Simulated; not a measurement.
Records of electronic-structure calculations.

## 1T-PbI2 bilayer (AB) in a perpendicular field

The cell holds 6 atoms: 4 I and 2 Pb. Cell: a = 4.552 Å, b = 4.552 Å, c = 28.881 Å, α = 90.0°, β = 90.0°, γ = 120.0°. Regions: layer 1: 1T-PbI2, 3 atoms (2 I and 1 Pb); layer 2: 1T-PbI2, 3 atoms (2 I and 1 Pb). Vacuum lies along c.

```xyz
6
Lattice="4.5520 0.0000 0.0000 -2.2760 3.9421 0.0000 0.0000 0.0000 28.8815" Properties=species:S:1:pos:R:3
I     2.2760    1.3140    9.0000
Pb    0.0000    0.0000   10.9022
I     0.0000    2.6281   12.7993
I     0.0000    0.0000   16.0821
Pb    0.0000    2.6281   17.9793
I     2.2760    1.3140   19.8815
```

```
method                                                  : plane-wave DFT, PBE-D3(BJ), built-in PAW (and 3 further levels or steps)
program                                                 : unnamed code
settings of one run                                     : cutoff 420 eV, 12×12×1 k-mesh, smearing width 0.02585 eV, 2 layers, stack 1T-PbI2 bilayer (AB)
cost                                                    : 10 runs, 18 min in all on 4 threads of Arm Neoverse V2, shared host (the runs of this entry)
notes                                                   : The program’s warnings: xc potential rough in thin density. Semilocal functionals give gaps that are too small, and excitons are not included. The field series itself is without spin-orbit coupling.
gap without field                                       : 2.46 eV
ionisation energy, upper face                           : 6.25 eV
electron affinity, upper face                           : 3.79 eV
equivalent conductor thickness, atoms held              : 11.4 Å
largest split over 2k that stays linear in k at 0.1 V/Å : 1.18 eV Å
```

The induced dipole equals that of a perfect conductor 11.37 Å thick, while the outer atoms lie 10.88 Å apart; an out-of-plane ε follows only once a thickness t is chosen, by 1 − 1/ε = 11.37 Å / t. The gap goes from 2.46 eV to 1.88 eV at 0.5 V/Å.

[Logs are printed without paths, hosts, clocks, repeated set-up lines and the standing remarks that a program may print on its own settings, such as how far it seeks lower states.]

[Hosts, paths, dates, database ids (printed as entryN), source tags and the programs' standing remarks are cut or masked in the printed files.]

[Maps of the electrostatic potential energy from the program leave out the sawtooth potential of an applied field or a dipole correction, so their vacuum need not be flat; planar profiles and work functions include it.]
